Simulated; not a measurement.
# Rb2Pt (built on the sites of a database entry of Li2Pd), mode at q = (0, -0.5, -0.5) of 69.9i cm⁻¹, pattern of space group no. 71: energy from the parent against largest atomic shift, fitted and tested on a withheld row

System: Rb2Pt (built on the sites of a database entry of Li2Pd), mode at q = (0, -0.5, -0.5) of 69.9i cm⁻¹, pattern of space group no. 71, 4 Rb and 2 Pt in the cell. Cell as run: a = 5.401, b = 6.278, c = 6.278 Å, angles 61.3, 64.5, 64.5°, 6 atoms. From the study “Rb2Pt (built on the sites of a database entry of Li2Pd): following an unstable mode”.

Method: DFT LDA, scalar-relativistic, plane waves, norm-conserving pseudopotentials. Settings shared by all rows: cutoff 1142.88 eV, Methfessel-Paxton occupations, smearing width 0.2 eV. Each path keeps the symmetry of its pattern, so a lower phase may lie along a pattern not tried. The q mesh stands for a supercell only 6.4 Å across, so branches between the solved wavevectors are rough. Spin-orbit coupling is left out, which can matter for the heavy elements here. The starting cell was built on a prototype and not taken from a measurement, so the phase need not exist.

Computed values, one withheld:

| largest atomic shift (Å) | energy from the parent (meV/atom) |
| --- | --- |
| 0 | 0.00 |
| 0.04 | -0.94 |
| 0.08 | ? |
| 0.14 | -10.59 |
| 0.22 | -22.03 |
| 0.32 | -26.56 |
| 0.45 | 49.70 |

**Question.** What energy from the parent should the row at largest atomic shift = 0.08 Å hold? Fit a suitable law to the other rows.

**Law.** Measured from the parent, where it is zero, the energy is expanded in even powers of the amplitude, as for a mode whose two signs are alike. In symbols, E = c2 u² + c4 u⁴ + c6 u⁶, with energy from the parent in meV/atom.

**Fit.** Least squares on 5 rows gives c2 = -586.45, c4 = 2260.35 and c6 = 9124.44.

| largest atomic shift (Å) | computed | fit | computed − fit |
| --- | --- | --- | --- |
| 0.04 | -0.94 | -0.932 | -0.008 |
| 0.14 | -10.59 | -10.557 | -0.033 |
| 0.22 | -22.03 | -22.055 | 0.025 |
| 0.32 | -26.56 | -26.554 | -0.006 |
| 0.45 | 49.70 | 49.700 | 0.000 |

The quadratic term is negative, so the parent is unstable along this mode; the fit's minimum lies at u = 0.292 Å, 27.9 meV/atom down.

**Prediction.** At largest atomic shift = 0.08 Å the law predicts -3.658 meV/atom. The computed value is -3.68 meV/atom, 0.022 below the prediction. The row lies between fitted rows, so this is an interpolation. The miss is about equal to the rms residual of the fit, 0.019.

Measured cost of this study's runs, whether or not they are used above (Rb2Pt, cutoff 1142.9 eV), all on 8 threads of Arm Neoverse V2, shared host:

| run | level | atoms | k-mesh | q-mesh | runs | wall time |
| --- | --- | --- | --- | --- | --- | --- |
| SCF | LDA | 3 | 6×6×6 | – | 1 | 2.1 s |
| cell relaxation | LDA | 3 | 9×9×12 | – | 1 | 39 s |
| cell relaxation | LDA | 3 | 9×9×14 | – | 1 | 16 s |
| cell relaxation | LDA, spin-orbit | 3 | 9×9×14 | – | 1 | 31 s |
| cell relaxation | LDA | 3 | 9×9×16 | – | 1 | 23 s |
| DFPT phonons | LDA | 3 | 9×9×16 | – | 1 | 74 s |
| DFPT phonons | LDA | 3 | 10×10×16 | 2×2×2 | 1 | 4.7 min |
| SCF | LDA | 6 | 8×8×8 | – | 8 | 21 to 29 s each |

[Hosts, paths, dates, database ids (printed as entryN), source tags and the programs' standing remarks are cut or masked in the printed files.]
